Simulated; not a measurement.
## Residual resistivity of an alloy: Ru(0001) with 2 layers of random Ru-Cu, 2x2

Aim: the residual resistivity of a random alloy, from Ru(0001) with 2 layers of random Ru-Cu, 2x2 and longer regions.

Main program and level: unnamed code; plane-wave DFT, PBE, PAW files; ballistic transport by layer matching (Landauer), zero bias; PAW set soft_1.

Report form: the programs' logs are mostly left out.

### Step 1. The structure

The cell holds 48 atoms: 42 Ru and 6 Cu. Its edges and angles: a = 5.412 Å, b = 5.412 Å, c = 25.691 Å, α = 90.0°, β = 90.0°, γ = 120.0°. It derives from Ru. Regions: lead, 40 atoms (40 Ru); scattering region, 8 atoms (6 Cu and 2 Ru). The structure is stacked along c, and the current runs across the ab planes.

### Step 2. With 2 alloy layers

In 2 layers a share of 0.75 of the sites is given to Cu at random. The layers about the cell's end stay perfect and serve as the lead. Energies from -0.05 to 0.05 eV in steps of 0.05 eV are too few for the program's thermal sum, so it prints no conductance; for a metal the transmission near the Fermi level serves, at a fraction of the cost.

The input, input.yaml:

```yaml
crystal:
  lattice:
    - [5.4116, 0.0, 0.0]
    - [-2.7058, 4.6865830751, 0.0]
    - [0.0, 0.0, 25.6914]
  atoms:
    - { symbol: Ru, position: [0.1666666667, 0.3333333333, 0.0416666667] }
    - { symbol: Ru, position: [0.1666666667, 0.8333333333, 0.0416666667] }
    - { symbol: Ru, position: [0.6666666667, 0.3333333333, 0.0416666667] }
    - { symbol: Ru, position: [0.6666666667, 0.8333333333, 0.0416666667] }
    - { symbol: Ru, position: [0.3333333333, 0.1666666667, 0.125] }
    - { symbol: Ru, position: [0.3333333333, 0.6666666667, 0.125] }
    - { symbol: Ru, position: [0.8333333333, 0.1666666667, 0.125] }
    - { symbol: Ru, position: [0.8333333333, 0.6666666667, 0.125] }
[... 36 atom lines left out ...]
    - { symbol: Ru, position: [0.3333333333, 0.1666666667, 0.9583333333] }
    - { symbol: Ru, position: [0.3333333333, 0.6666666667, 0.9583333333] }
    - { symbol: Ru, position: [0.8333333333, 0.1666666667, 0.9583333333] }
    - { symbol: Ru, position: [0.8333333333, 0.6666666667, 0.9583333333] }
kpoints:
  mp_grid: { grid: [5, 5, 1] }
hamiltonian:
  xc: pbe
  pseudopotentials: { kind: paw, paw: { folder: soft_1 } }
scf:
  occupations: { method: fermi_dirac, width: 0.1 }
output:
  transmission:
    leads: [[0, 8]]
    kmesh: [10, 10]
    e_range: [-0.05, 0.05]
    de: 0.05
  write_potential: true
  write_density: true
  volumetric_format: npy
```

The run is started by

```console
$ dft run input.yaml --threads 4 --pin off --max-ram 15360MiB --backend cpu --events-out ev --progress --plain --runs-dir out
```

Wall time 2.8 min (4 threads of Intel Xeon Platinum 8375C at 2.90GHz (Ice Lake), shared host); peak memory 6 GiB; 10 min of CPU time.

This step gave:

```yaml
free_energy: -286655.5086 eV
energy_at_zero_smearing: -286654.7619 eV
fermi_energy: 22.12 eV
cell_area: 25.36 Å²
transmission_per_spin_nearest_the_fermi_level: 1.887
open_channels_per_spin_nearest_the_fermi_level: 5.28
step_of_the_lead_s_potential: 31.6 meV
```

Per spin. Table of transmission, zone mean by energy, zero at the Fermi level:

```tsv
energy (eV)	transmission, zone mean
-0.0500	1.94
0.0000	1.89
0.0500	1.91
```

Per spin. Table of open channels, zone mean, lead by energy, zero at the Fermi level:

```tsv
energy (eV)	open channels, zone mean, lead
-0.0500	5.16
0.0000	5.28
0.0500	5.88
```

Transmission over k1 and k2. At 0.0000 eV from the Fermi level.

Ten even steps from '_' (0.49) to '@' (6.55):
```
..........__..____..
____....::......__..
____..--++++::......
..__..++@@@@++....::
::....--@@@@@@--....
..::....++@@@@++..__
__......::++++--..__
__..__......::....__
....____..__........
::::......__......::
```
Columns: k1 (b1) from -0.5 to 0.4; rows upwards: k2 (b2) from -0.5 to 0.4.

Open channels over k1 and k2. At 0.0000 eV from the Fermi level.

Ten even steps from '0' (2.0) to '9' (12.0):
```
2433342101
1333333100
1335753311
2337997332
4435999534
2233799733
1113357533
1001333333
2101243334
4211242112
```
Columns: k1 (b1) from -0.5 to 0.4; rows upwards: k2 (b2) from -0.5 to 0.4.

Over the solved energies the transmission per spin lies between 1.89 and 1.94, out of 5.44 channels of the lead on average (up to 5.88). The log calls the step of a lead's potential too much.

### Step 3. With 6 alloy layers

In 6 layers a share of 0.75 of the sites is given to Cu at random. A fresh draw is used; the growth of the resistance with length is what counts.

System of this step: Ru(0001) with 6 layers of random Ru-Cu, 2x2. The cell holds 64 atoms: 46 Ru and 18 Cu. Its edges and angles: a = 5.412 Å, b = 5.412 Å, c = 34.255 Å, α = 90.0°, β = 90.0°, γ = 120.0°. It derives from Ru. Regions: lead, 40 atoms (40 Ru); scattering region, 24 atoms (6 Ru and 18 Cu). The structure is stacked along c, and the current runs across the ab planes.

The input, input.yaml:

```yaml
crystal:
  lattice:
    - [5.4116, 0.0, 0.0]
    - [-2.7058, 4.6865830751, 0.0]
    - [0.0, 0.0, 34.2552]
  atoms:
    - { symbol: Ru, position: [0.1666666667, 0.3333333333, 0.03125] }
    - { symbol: Ru, position: [0.1666666667, 0.8333333333, 0.03125] }
    - { symbol: Ru, position: [0.6666666667, 0.3333333333, 0.03125] }
    - { symbol: Ru, position: [0.6666666667, 0.8333333333, 0.03125] }
    - { symbol: Ru, position: [0.3333333333, 0.1666666667, 0.09375] }
    - { symbol: Ru, position: [0.3333333333, 0.6666666667, 0.09375] }
    - { symbol: Ru, position: [0.8333333333, 0.1666666667, 0.09375] }
    - { symbol: Ru, position: [0.8333333333, 0.6666666667, 0.09375] }
[... 52 atom lines left out ...]
    - { symbol: Ru, position: [0.3333333333, 0.1666666667, 0.96875] }
    - { symbol: Ru, position: [0.3333333333, 0.6666666667, 0.96875] }
    - { symbol: Ru, position: [0.8333333333, 0.1666666667, 0.96875] }
    - { symbol: Ru, position: [0.8333333333, 0.6666666667, 0.96875] }
kpoints:
  mp_grid: { grid: [5, 5, 1] }
hamiltonian:
  xc: pbe
  pseudopotentials: { kind: paw, paw: { folder: soft_1 } }
scf:
  occupations: { method: fermi_dirac, width: 0.1 }
output:
  transmission:
    leads: [[0, 8]]
    kmesh: [10, 10]
    e_range: [-0.05, 0.05]
    de: 0.05
  write_potential: true
  write_density: true
  volumetric_format: npy
```

It took 9.9 min on 4 threads; peak memory 7.9 GiB.

This step gave:

```
free energy                                   : -389668.7148 eV
energy at zero smearing                       : -389667.7151 eV
Fermi energy                                  : 20.55 eV
transmission per spin nearest the Fermi level : 0.9737
step of the lead's potential                  : 16.7 meV
```

Per spin. The transmission, zone mean by energy, zero at the Fermi level:

```tsv
energy (eV)	transmission, zone mean
-0.0500	0.981
0.0000	0.974
0.0500	0.845
```

Over the solved energies the transmission per spin lies between 0.845 and 0.981, out of 5.46 channels of the lead on average (up to 5.94).

### Step 4. With 10 alloy layers

In 10 layers a share of 0.75 of the sites is given to Cu at random. A fresh draw is used; the growth of the resistance with length is what counts.

System of this step: Ru(0001) with 10 layers of random Ru-Cu, 2x2. The cell holds 80 atoms: 50 Ru and 30 Cu. Its edges and angles: a = 5.412 Å, b = 5.412 Å, c = 42.819 Å, α = 90.0°, β = 90.0°, γ = 120.0°. It derives from Ru. Regions: lead, 40 atoms (40 Ru); scattering region, 40 atoms (30 Cu and 10 Ru). The structure is stacked along c, and the current runs across the ab planes.

The input, input.yaml:

```yaml
crystal:
  lattice:
    - [5.4116, 0.0, 0.0]
    - [-2.7058, 4.6865830751, 0.0]
    - [0.0, 0.0, 42.819]
  atoms:
    - { symbol: Ru, position: [0.1666666667, 0.3333333333, 0.025] }
    - { symbol: Ru, position: [0.1666666667, 0.8333333333, 0.025] }
    - { symbol: Ru, position: [0.6666666667, 0.3333333333, 0.025] }
    - { symbol: Ru, position: [0.6666666667, 0.8333333333, 0.025] }
    - { symbol: Ru, position: [0.3333333333, 0.1666666667, 0.075] }
    - { symbol: Ru, position: [0.3333333333, 0.6666666667, 0.075] }
    - { symbol: Ru, position: [0.8333333333, 0.1666666667, 0.075] }
    - { symbol: Ru, position: [0.8333333333, 0.6666666667, 0.075] }
[... 68 atom lines left out ...]
    - { symbol: Ru, position: [0.3333333333, 0.1666666667, 0.975] }
    - { symbol: Ru, position: [0.3333333333, 0.6666666667, 0.975] }
    - { symbol: Ru, position: [0.8333333333, 0.1666666667, 0.975] }
    - { symbol: Ru, position: [0.8333333333, 0.6666666667, 0.975] }
kpoints:
  mp_grid: { grid: [5, 5, 1] }
hamiltonian:
  xc: pbe
  pseudopotentials: { kind: paw, paw: { folder: soft_1 } }
scf:
  occupations: { method: fermi_dirac, width: 0.1 }
output:
  transmission:
    leads: [[0, 8]]
    kmesh: [10, 10]
    e_range: [-0.05, 0.05]
    de: 0.05
  write_potential: true
  write_density: true
  volumetric_format: npy
```

Elapsed: 17 min, on 4 threads; peak memory 9.2 GiB; 64 min of CPU time.

Numbers from this step:

```
free energy                                   : -492683.1375 eV
energy at zero smearing                       : -492681.9497 eV
Fermi energy                                  : 19.63 eV
transmission per spin nearest the Fermi level : 0.6998
step of the lead's potential                  : 17.1 meV
```

Per spin. Transmission, zone mean against energy, zero at the Fermi level:

```tsv
energy (eV)	transmission, zone mean
-0.0500	0.672
0.0000	0.700
0.0500	0.683
```

Over the solved energies the transmission per spin lies between 0.672 and 0.700, out of 5.48 channels of the lead on average (up to 6).

### Step 5. The fit

This step: plane-wave DFT, PBE, PAW files; ballistic transport by layer matching (Landauer), zero bias; residual resistivity from the slope of the area resistance, atoms on the host's lattice; PAW set soft_1.

This step gave:

* resistivity: 179.4 µΩ cm
* intercept: 0.4277 fΩ m²
* scatter about the fit: 0.1245 fΩ m²

Resistance, by row:

```tsv
run	length (Å)	T	channels N	RA (fΩ m²)
n2	4.282	1.915	5.44	1.108
n6	12.85	0.9331	5.46	2.908
n10	21.41	0.6851	5.48	4.181
```

The area resistance by length of the alloy:

```tsv
length of the alloy (Å)	area resistance (fΩ m²)
4.28	1.11
12.85	2.91
21.41	4.18
```

The area resistance goes from 1.1 to 4.2 fΩ m² between 4.3 and 21.4 Å, a slope of 179 µΩ cm.

By hand from the end points: (4.181 − 1.108) fΩ m² / (21.41 − 4.28) Å = 179 µΩ cm, since 1 fΩ m² per Å is 1000 µΩ cm.

### Step 6. Summary of results

| Property | Result |
| --- | --- |
| resistivity from the slope | 179 µΩ cm |
| area resistance over 4.28 Å | 1.11 fΩ m² |
| area resistance over 12.8 Å | 2.91 fΩ m² |
| area resistance over 21.4 Å | 4.18 fΩ m² |

**Reading.** The slope gives 179 µΩ cm. The points scatter by 0.12 fΩ m² about the line, with one random draw a length in a 2x2 cell, so the slope is a rough value. Read with a model of isotropic scattering on a spherical Fermi surface and the lead's 1.7×10¹⁵ S/m², this slope means a mean free path near 2.5 Å (a rough figure, since the alloy's own channel count differs); over these lengths the model's slope is within 3 % of its bulk resistivity, though a free path of a few ångströms strains the picture. The atoms sit on the host's lattice, so scattering by size misfit is left out. With 75 % of Cu, whose own structure is another, this is a hypothetical phase. A lead's potential steps by up to 32 meV from period to period, which the log calls too much, so longer leads could move the result.

[Logs are printed without paths, hosts, clocks, repeated set-up lines and the standing remarks that a program may print on its own settings, such as how far it seeks lower states.]

[Hosts, paths, dates, database ids (printed as entryN), source tags and the programs' standing remarks are cut or masked in the printed files.]
